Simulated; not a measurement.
**1T-HfS2 bilayer (AB) in a perpendicular field**

Aim: how the 1T-HfS2 bilayer (AB) screens a field along its normal, and what the field does to its bands. A positive field points along +c.

Calculated with an electronic-structure code; plane-wave DFT, LDA, built-in PAW, in the first sound run; inputs show where later runs differ.

## (1) Starting point

The cell holds 6 atoms: 4 S and 2 Hf. Its edges and angles: a = 3.640 Å, b = 3.640 Å, c = 27.424 Å, α = 90.0°, β = 90.0°, γ = 120.0°. Regions: layer 1: 1T-HfS2, 3 atoms (2 S and 1 Hf); layer 2: 1T-HfS2, 3 atoms (2 S and 1 Hf). Vacuum lies along c.

## (2) Relaxing the slab

The starting cell is a guess, so the in-plane lattice and the atoms are relaxed first, with the slab cut off from its images along the normal. The program lengthens the vector along the normal by itself, so c and the volume that it reports differ from the typed ones.

File input.yaml:

```yaml
crystal:
  lattice:
    - [3.64, 0.0, 0.0]
    - [-1.82, 3.1523324698, 0.0]
    - [0.0, 0.0, 27.4243183815]
  atoms:
    - { symbol: S, position: [0.6666666667, 0.3333333333, 0.3281758866] }
    - { symbol: Hf, position: [0.0, 0.0, 0.3867399528] }
    - { symbol: S, position: [0.3333333333, 0.6666666667, 0.4453040189] }
    - { symbol: S, position: [0.0, 0.0, 0.5546959811] }
    - { symbol: Hf, position: [0.3333333333, 0.6666666667, 0.6132600472] }
    - { symbol: S, position: [0.6666666667, 0.3333333333, 0.6718241134] }
  periodic: [true, true, false]
kpoints:
  mp_grid: { grid: [12, 12, 1] }
hamiltonian:
  xc: lda
scf:
  occupations: { method: fermi_dirac, width: 0.05 }
  convergence: { dr2_threshold: 1.0e-09 }
relax:
  f_tol: 0.004
  max_steps: 90
  cell: {}
output:
  write_potential: true
  write_density: true
  volumetric_format: npy
```

Started as:

```bash
$ dft run input.yaml --threads 4 --pin off --max-ram 6144MiB --backend cpu --events-out ev --progress --plain --runs-dir out
```

Numbers of over 12 decimals in the logs are rounded to 6 here.

What it wrote:

```text
Warning: crystal.periodic: the lattice vector that does not repeat stood 0.000° off the slab's normal, 27.424 Å along it as the deck builds it. The run solves the slab on a vector along the normal, 42.649 Å long, with every atom where it was (on the deck's vector they left 18.00 Å outside them, and the widest stretch free of ions among them is 3.00 Å). A fractional position that the run reports is one of the run's ce [...]
Warning: relax.cell: scf.convergence.dr2_threshold = 1e-9 eV is looser than the 1.59022901952e-10 eV advised for a relaxation that steers and ends on the stress (1e-10 eV for each atom of the cell: 6, times the square of relax.cell.stress_2d_tol = 0.05 N/m over 19.4 Å (the atoms' height at the walk's start and 5 Å past either face), 2.574e-2 GPa, over a crystal's default 0.05). What an SCF threshold leaves in a stress goes as its square root, and in the free energy as the threshold itself, and one threshold admits the most on a small cell: [figures from the program's tests cut] Set scf.convergence.dr2_threshold to 1.59022901952e-10 eV or tighter. [rest of the remark cut]
crystal.periodic: the lattice vector that does not repeat stood 0.000° off the slab's normal, 27.424 Å along it as the deck builds it. The run solves the slab on a vector along the normal, 42.649 Å long, with every atom where it was (on the deck's vector they left 18.00 Å outside them, and the widest stretch free of ions among them is 3.00 Å). A fractional position that the run reports is one of the run's cell, which [...]
Engine: dft, aarch64-unknown-linux-gnu
Pseudopotentials: kind: paw
Pseudopotential: S, paw, valence charge 6, recommended cutoff 420 eV (normal), S.paw
Pseudopotential: Hf, paw, valence charge 26, recommended cutoff 420 eV (normal), Hf.paw
Functional definition: SPW92
  exchange = slater_x
  correlation = pw_c
Crystal: 6 atoms, lattice volume = 489.371 Å³
Basis set: ecut = 420 eV, 9419 PW (Γ)
Bands: 46, of which v1, the nominal top of the filled ones, is band 38 counted from 1 (37 counted from 0)
Symmetry: 12 space group operations
Space group: P-3m1 (ITA 164), of the structure as read, at distance tolerance 7.9e-5 Å
k-points: 19 of 144
Non-local potential: S, projectors of the file, l = 0: 2, l = 1: 2, l = 2: 2
Non-local potential: Hf, projectors of the file, l = 0: 3, l = 1: 2, l = 2: 2, l = 3: 3
PAW form: soft (Blöchl's): semilocal exchange-correlation on the pseudo side does not see the compensation charge
PAW frozen core: S, regenerated for the run's functional, and the local potential with it (the file was generated under x = pbe(κ = 0.804, μ = 0.219515), c = pbe(β = 0.066725))
PAW frozen core: Hf, regenerated for the run's functional, and the local potential with it (the file was generated under x = pbe(κ = 0.804, μ = 0.219515), c = pbe(β = 0.066725))
PAW one-centre angular grid: S, 110 points (default); XC on 64 Gauss nodes
PAW one-centre angular grid: Hf, 590 points (default); XC on 64 Gauss nodes
Initial density: superposition of atomic densities (neutral atoms: chi_scale 0, normalization atom), corrected by the library's trained network
Initial wavefunctions: pseudopotential atomic-orbital guess
Functional: x = slater, c = lda
SCF iter   1: F=—  HF=-34440.256709 eV  |F-HF|=—  |Δ(HF+E_count)|=         —  Δρ=4.05e-3  dr2=1.66e-1  ethr=1.77e-3  ⟨swp⟩=10.4  Hψ=4786  notcnv=0  defer=5
preconditioner: auto → Resta (q_TF=auto, 2.000 Å⁻¹)  ε∞=2.3  [insulator: Δε(μ)=0.418 eV  Ē_g=11.401 eV  σ=0.050 eV  W_gap=0.97  n_scr=44 (ndim 8)  ℏωp=13.0 eV  f_vac=0.702  D(μ)=0.03/eV (n_scr^D=0)  ε∞_Penn≈2.3  vacuum switching on, ρ_ref=9.4e-3 e/Å³]
SCF iter   2: F=—  HF=-34440.238393 eV  |F-HF|=—  |Δ(HF+E_count)|=   1.83e-2  Δρ=2.11e-3  dr2=5.44e-2  ethr=2.19e-4  ⟨swp⟩=4.5  Hψ=2189  notcnv=0  defer=42
SCF iter   3: F=—  HF=-34440.227606 eV  |F-HF|=—  |Δ(HF+E_count)|=   1.08e-2  Δρ=1.06e-3  dr2=3.41e-3  ethr=7.16e-5  ⟨swp⟩=3.4  Hψ=1773  notcnv=0  defer=42
SCF iter   4: F=—  HF=-34440.227391 eV  |F-HF|=—  |Δ(HF+E_count)|=   2.15e-4  Δρ=2.24e-4  dr2=9.06e-4  ethr=4.48e-6  ⟨swp⟩=2.7  Hψ=1681  notcnv=0  defer=42
SCF iter   5: F=—  HF=-34440.227383 eV  |F-HF|=—  |Δ(HF+E_count)|=   8.47e-6  Δρ=1.31e-4  dr2=5.96e-4  ethr=1.19e-6  ⟨swp⟩=3.1  Hψ=1592  notcnv=0  defer=42
SCF iter   6: F=—  HF=-34440.227322 eV  |F-HF|=—  |Δ(HF+E_count)|=   6.15e-5  Δρ=6.18e-5  dr2=5.38e-5  ethr=7.85e-7  ⟨swp⟩=2.4  Hψ=996  notcnv=0  defer=42
SCF iter   7: F=—  HF=-34440.227322 eV  |F-HF|=—  |Δ(HF+E_count)|=   5.11e-7  Δρ=1.81e-5  dr2=1.88e-6  ethr=7.08e-8  ⟨swp⟩=3.7  Hψ=1849  notcnv=0  defer=42
SCF iter   8: F=—  HF=-34440.227490 eV  |F-HF|=—  |Δ(HF+E_count)|=   1.68e-4  Δρ=7.87e-6  dr2=6.82e-7  ethr=2.47e-9  ⟨swp⟩=3.1  Hψ=2094  notcnv=0  defer=42
SCF iter   9: F=—  HF=-34440.227490 eV  |F-HF|=—  |Δ(HF+E_count)|=   5.85e-8  Δρ=2.61e-6  dr2=1.08e-7  ethr=8.98e-10  ⟨swp⟩=2.7  Hψ=1612  notcnv=0  defer=42
SCF iter  10: F=—  HF=-34440.227490 eV  |F-HF|=—  |Δ(HF+E_count)|=   1.65e-8  Δρ=5.06e-7  dr2=4.12e-9  ethr=1.42e-10  ⟨swp⟩=3.7  Hψ=2090  notcnv=0  defer=42
SCF iter  11: F=-34440.227490 eV  HF=-34440.227490 eV  |F-HF|=4.07e-10  |Δ(HF+E_count)|=  1.89e-10  Δρ=1.09e-7  dr2=2.00e-10  ethr=1.32e-12  ⟨swp⟩=11.3  Hψ=7183  notcnv=0
SCF 1 converged in 11 iterations: F = -34440.227490 eV  dr2 = 2.00e-10
  greatest PAW one-centre occupation: 0.998 electrons in one spin orbital (limit 2), on the Hf atom at site 4 (counted from 0), in its partial waves of l = 3
relax step   1: F+E_penalty+E_count = -34440.22748963 eV  Δ(F+E_penalty+E_count) = +0.000e0 eV  max|allowed force component| = 2.163e0 eV/Å  Δτ_max = 0.0000 Å  P = -12.448 N/m  Ω = 489.371 Å³  fix = [c, alpha, beta]  reactions: c -0.000 N/m  (11 SCF iters, accepted)
Crystal: 6 atoms, lattice volume = 478.717 Å³
Basis set: ecut = 420 eV, 9239 PW (Γ)
Initial density: handed on by an earlier stage of this run
Initial wavefunctions: those handed on with the density
iter 1 solved again at ethr=8.24e-4 eV; its pass at ethr=3.10e-3 eV (dr2=6.26e-1 eV) is discarded
SCF iter   1: F=—  HF=-34441.335744 eV  |F-HF|=—  |Δ(HF+E_count)|=         —  Δρ=6.38e-3  dr2=7.61e-1  ethr=8.24e-4  ⟨swp⟩=2.2  Hψ=5840  notcnv=0
eigensolver tolerance schedule calibrated: the retry pair's looser diagonalisation under-reported the residual by θ = 0.18 (0.31/decade); ethr = c·dr2/N_el runs at the constant in force after the calibration composes with the one it found (an armed cap, an earlier calibration), c = 1.1e-2
[...]
SCF iter   5: F=—  HF=-34441.194406 eV  |F-HF|=—  |Δ(HF+E_count)|=   1.15e-3  Δρ=5.56e-4  dr2=1.21e-3  ethr=1.78e-5  ⟨swp⟩=3.4  Hψ=1558  notcnv=0  defer=26
SCF iter   6: F=—  HF=-34441.193985 eV  |F-HF|=—  |Δ(HF+E_count)|=   4.20e-4  Δρ=1.66e-4  dr2=1.23e-4  ethr=1.59e-6  ⟨swp⟩=2.9  Hψ=1819  notcnv=0  defer=26
SCF iter   7: F=—  HF=-34441.193937 eV  |F-HF|=—  |Δ(HF+E_count)|=   4.88e-5  Δρ=3.07e-5  dr2=9.80e-6  ethr=1.62e-7  ⟨swp⟩=2.9  Hψ=1876  notcnv=0  defer=26
SCF iter   8: F=—  HF=-34441.193934 eV  |F-HF|=—  |Δ(HF+E_count)|=   2.59e-6  Δρ=1.69e-5  dr2=1.73e-6  ethr=1.29e-8  ⟨swp⟩=3.1  Hψ=2014  notcnv=0  defer=26
SCF iter   9: F=—  HF=-34441.194102 eV  |F-HF|=—  |Δ(HF+E_count)|=   1.68e-4  Δρ=2.89e-6  dr2=6.70e-8  ethr=2.27e-9  ⟨swp⟩=2.9  Hψ=1789  notcnv=0  defer=26
SCF iter  10: F=—  HF=-34441.194102 eV  |F-HF|=—  |Δ(HF+E_count)|=   3.42e-9  Δρ=1.43e-6  dr2=1.14e-8  ethr=8.81e-11  ⟨swp⟩=3.4  Hψ=1825  notcnv=0  defer=26
SCF iter  11: F=—  HF=-34441.194102 eV  |F-HF|=—  |Δ(HF+E_count)|=  7.93e-10  Δρ=1.02e-6  dr2=6.79e-9  ethr=1.50e-11  ⟨swp⟩=3.2  Hψ=1843  notcnv=0  defer=26
SCF iter  12: F=-34441.194102 eV  HF=-34441.194102 eV  |F-HF|=1.02e-10  |Δ(HF+E_count)|=   1.70e-9  Δρ=1.17e-7  dr2=1.04e-10  ethr=1.32e-12  ⟨swp⟩=10.7  Hψ=8640  notcnv=0
SCF 3 converged in 12 iterations: F = -34441.194102 eV  dr2 = 1.04e-10
relax step   3: F+E_penalty+E_count = -34441.19410183 eV  Δ(F+E_penalty+E_count) = -3.452e-2 eV  max|allowed force component| = 1.572e-2 eV/Å  Δτ_max = 0.1946 Å  P = +0.024 N/m  Ω = 469.326 Å³  energy of the carried Pulay correction = +6.166e-4 eV  fix = [c, alpha, beta]  reactions: c +0.000 N/m  (12 SCF iters, accepted)
[...]
relax step   4: F+E_penalty+E_count = -34441.19413693 eV  Δ(F+E_penalty+E_count) = -3.510e-5 eV  max|allowed force component| = 1.854e-3 eV/Å  Δτ_max = 0.0044 Å  P = -0.014 N/m  Ω = 469.181 Å³  energy of the carried Pulay correction = +6.211e-4 eV  fix = [c, alpha, beta]  reactions: c -0.000 N/m  (8 SCF iters, accepted)
Initial wavefunctions: pseudopotential atomic-orbital guess (no wavefunctions were taken with the density)
iter 1 solved again at ethr=1.58e-7 eV; its pass at ethr=3.10e-3 eV (dr2=1.20e-4 eV) is discarded
SCF iter   1: F=—  HF=-34441.193256 eV  |F-HF|=—  |Δ(HF+E_count)|=         —  Δρ=2.09e-5  dr2=2.41e-7  ethr=1.58e-7  ⟨swp⟩=6.3  Hψ=9894  notcnv=0
preconditioner: auto → Resta (q_TF=auto, 2.014 Å⁻¹)  ε∞=2.3  [insulator: Δε(μ)=0.801 eV  Ē_g=11.666 eV  σ=0.050 eV  W_gap=1.00  n_scr=26 (ndim 8)  ℏωp=13.3 eV  f_vac=0.716  D(μ)=0.00/eV (n_scr^D=0)  ε∞_Penn≈2.3  vacuum switching on, ρ_ref=9.9e-3 e/Å³]
SCF iter   2: F=—  HF=-34441.193419 eV  |F-HF|=—  |Δ(HF+E_count)|=   1.64e-4  Δρ=1.27e-5  dr2=2.61e-7  ethr=3.17e-10  ⟨swp⟩=4.4  Hψ=2805  notcnv=0
SCF iter   3: F=—  HF=-34441.193419 eV  |F-HF|=—  |Δ(HF+E_count)|=   6.08e-8  Δρ=6.76e-6  dr2=4.38e-8  ethr=3.17e-10  ⟨swp⟩=2.2  Hψ=1592  notcnv=0
SCF iter   4: F=—  HF=-34441.193419 eV  |F-HF|=—  |Δ(HF+E_count)|=   9.74e-9  Δρ=2.52e-6  dr2=2.26e-8  ethr=5.77e-11  ⟨swp⟩=3.3  Hψ=2096  notcnv=0
SCF iter   5: F=—  HF=-34441.193419 eV  |F-HF|=—  |Δ(HF+E_count)|=   2.24e-9  Δρ=6.16e-7  dr2=1.02e-9  ethr=2.98e-11  ⟨swp⟩=2.7  Hψ=1418  notcnv=0
SCF iter   6: F=-34441.193419 eV  HF=-34441.193419 eV  |F-HF|=5.53e-10  |Δ(HF+E_count)|=  3.93e-10  Δρ=2.36e-7  dr2=6.78e-10  ethr=1.32e-12  ⟨swp⟩=16.8  Hψ=7986  notcnv=0
SCF 5 converged in 6 iterations: F = -34441.193419 eV  dr2 = 6.78e-10
relax step   5: F+E_penalty+E_count = -34441.19341932 eV  Δ(F+E_penalty+E_count) = +7.176e-4 eV  max|allowed force component| = 1.568e-3 eV/Å  Δτ_max = 0.0000 Å  P = -0.011 N/m  Ω = 469.181 Å³  fix = [c, alpha, beta]  reactions: c -0.000 N/m  stress off target by 1.10e-2 N/m on what of the cell is left free  SCF on the basis re-selected at this cell (its energy is not comparable with the rows above)  (6 SCF iters)
basis re-selected at this cell: Δ(F+E_penalty+E_count) = +7.176e-4 eV, ΔP = +0.003 N/m vs the last step (what re-selecting the basis moved, of the pressure what is left beyond the Pulay correction that the steps carried, after the strain that the cell walked since its last selection, with what the two solves' SCF thresholds leave and, on support functions, any second-order correction that the steps lacked; it is no measure of the basis error at this ecutwfc). The dense FFT grid was sized anew with the basis: this SCF ran on 24×24×288 points, the steps before it on 25×25×288, so part of this shift can come from that change (see relax.cell in the input reference). [rest of the remark cut]
WARN: The output density's exchange-correlation potential varies sharply where the density is thin. Do not read a vacuum level from v_tot or v_xc, or from such a field of the output density. On a cell that repeats whose density bears no net charge and no dipole along the vacuum's axis use v_es (v_loc + v_h of the components); under efield.dipole_correction with no amplitude use v_es + v_field, which holds any externa [...]
SCF converged after 6 iterations
Free energy (F): -34441.193419 eV
Harris-Foulkes:  -34441.193419 eV  (|F-HF|=5.53e-10)
Internal energy: -34441.193403 eV  (E = F + TS)
E sigma→0 (E₀):  -34441.193411 eV
Entropy (-TS):   -0.000016 eV (-0.003 meV/atom)
Fermi energy:    -5.972232 eV
--- Per-component energies (eV) ---
  E_band       = -1585.418680
  E_kinetic    = 1276.048186
  E_local      = -353715.665567  (includes V_loc(G=0)·N_el)
  E_nonlocal   = -2346.102828
  E_hartree    = 175637.993716
  E_xc         = -980.876351
  E_vxc        = -885.047669  (∫ρ·V_xc dr)
  E_paw        = -15646.146918  (= ΣΔE_a)
  E_vpaw       = 2809.371288  (= ΣTr[D̂ρ^β])
  E_aug_tail   = 0.000003  (compensation charges beyond the density's cutoff)
  E_ewald      = 161328.029080
  E_core_change = 5.527275  (= ΣΔE_core)
  E_smearing   = -0.000016  (= −TS)
  E_closure    = -0.000000  (closes the sum)
  Σ components = -34441.193419   (vs F -34441.193419, Δ=0.00e0)
--- Forces (eV/Å), atoms counted from 1 ---
  atom   1  S     -0.00000000    -0.00000000     0.00116847
  atom   2  Hf     0.00000000     0.00000000     0.00101708
  atom   3  S     -0.00000000     0.00000000    -0.00156839
  atom   4  S      0.00000000    -0.00000000     0.00156839
  atom   5  Hf     0.00000000    -0.00000000    -0.00101708
  atom   6  S      0.00000000     0.00000000    -0.00116847
  max |Σ_I F_I| component: 1.85e-17 eV/Å
--- 2D stress c σ (N/m, compression-positive) ---
       -0.010999       0.000000       0.000000
        0.000000      -0.010999       0.000000
        0.000000       0.000000       0.000000
  P = ½ c Tr σ = -0.0110 N/m
--- Band table (eV; the first three rows and the last of 19) ---
  k-point 0: bands = [... 34 lower, -6.4325, -6.4325, -6.3540, -6.3540, -4.5327, -4.5327, -4.5150, -4.5150, ... 4 higher]
  k-point 1: bands = [... 34 lower, -6.9208, -6.7551, -6.6718, -6.5856, -4.5117, -4.4605, -4.2548, -4.2152, ... 4 higher]
  k-point 2: bands = [... 34 lower, -7.2056, -7.0982, -7.0035, -6.6831, -4.7284, -4.5955, -3.6981, -3.6419, ... 4 higher]
  k-point 18: bands = [... 34 lower, -8.4430, -8.4167, -8.0697, -8.0697, -3.7293, -3.7293, -2.9824, -2.8593, ... 4 higher]
  the weakly bound empty levels are not read free of the cell's end (no_gap_told)
--- Relaxed structure (4 steps of the walk, 4 accepted, 1 SCFs on fresh bases) ---
  F+E_penalty+E_count = -34441.19341932 eV   max|allowed force component| = 1.568e-3 eV/Å   (the final SCF, on the basis selected at the relaxed cell)
  cell:  # Å, volume = 469.1810 Å³
    - [3.564120, 0.0, 0.0]
    - [-1.782060, 3.086619, 0.0]
    - [0.0, 0.0, 42.648637]
  atoms:
    - { symbol: S, position: [0.666667, 0.333333, 0.218959] }
    - { symbol: Hf, position: [0, 0, 0.252668] }
    - { symbol: S, position: [0.333333, 0.666667, 0.286455] }
    - { symbol: S, position: [0, 0, 0.356574] }
    - { symbol: Hf, position: [0.333333, 0.666667, 0.390361] }
    - { symbol: S, position: [0.666667, 0.333333, 0.424070] }
```

Elapsed: 36 s, on 4 threads of Arm Neoverse V2, shared host; peak memory 1 GiB.

Relaxation path:

```
step  energy less that of the first step (eV)  largest force component (eV/Å)  volume (Å³)
   1                                   0.0000                          2.1628       489.37
   2                                  -0.9321                          0.1284       478.72
   3                                  -0.9666                          0.0157       469.33
   4                                  -0.9666                          0.0019       469.18
  5*                                  -0.9659                          0.0016       469.18
```

Relaxation steps marked * repeat the geometry before them on a plane-wave basis chosen anew for their cell, so energy and pressure can jump there.

Forces are held to the 12 operations that the run works with; a distortion that breaks them can't arise in this run.

```
cell as run  before  after  change
      a (Å)   3.640  3.564  -2.1 %
      b (Å)   3.640  3.564  -2.1 %
```

The atoms that moved most (Å, along periodic axes as changes of fractional coordinates times the final cell, across vacuum about the mean position):

```
atom     dx     dy      dz  length
  S6  0.000  0.000  -0.338   0.338
  S1  0.000  0.000   0.338   0.338
 Hf2  0.000  0.000   0.170   0.170
 Hf5  0.000  0.000  -0.170   0.170
```

The relaxed structure:

```xyz
6
Lattice="3.5641 0.0000 0.0000 -1.7821 3.0866 0.0000 0.0000 0.0000 42.6486" Properties=species:S:1:pos:R:3
S     1.7821    1.0289    9.3383
Hf    0.0000    0.0000   10.7760
S     0.0000    2.0577   12.2169
S     0.0000    0.0000   15.2074
Hf    0.0000    2.0577   16.6484
S     1.7821    1.0289   18.0860
```

The lattice constant a goes from 3.640 to 3.564 Å.

(Continued in part 2 of 4.)

[Logs are printed without paths, hosts, clocks, repeated set-up lines and the standing remarks that a program may print on its own settings, such as how far it seeks lower states.]

[Hosts, paths, dates, database ids (printed as entryN), source tags and the programs' standing remarks are cut or masked in the printed files.]

[Maps of the electrostatic potential energy from the program leave out the sawtooth potential of an applied field or a dipole correction, so their vacuum need not be flat; planar profiles and work functions include it.]
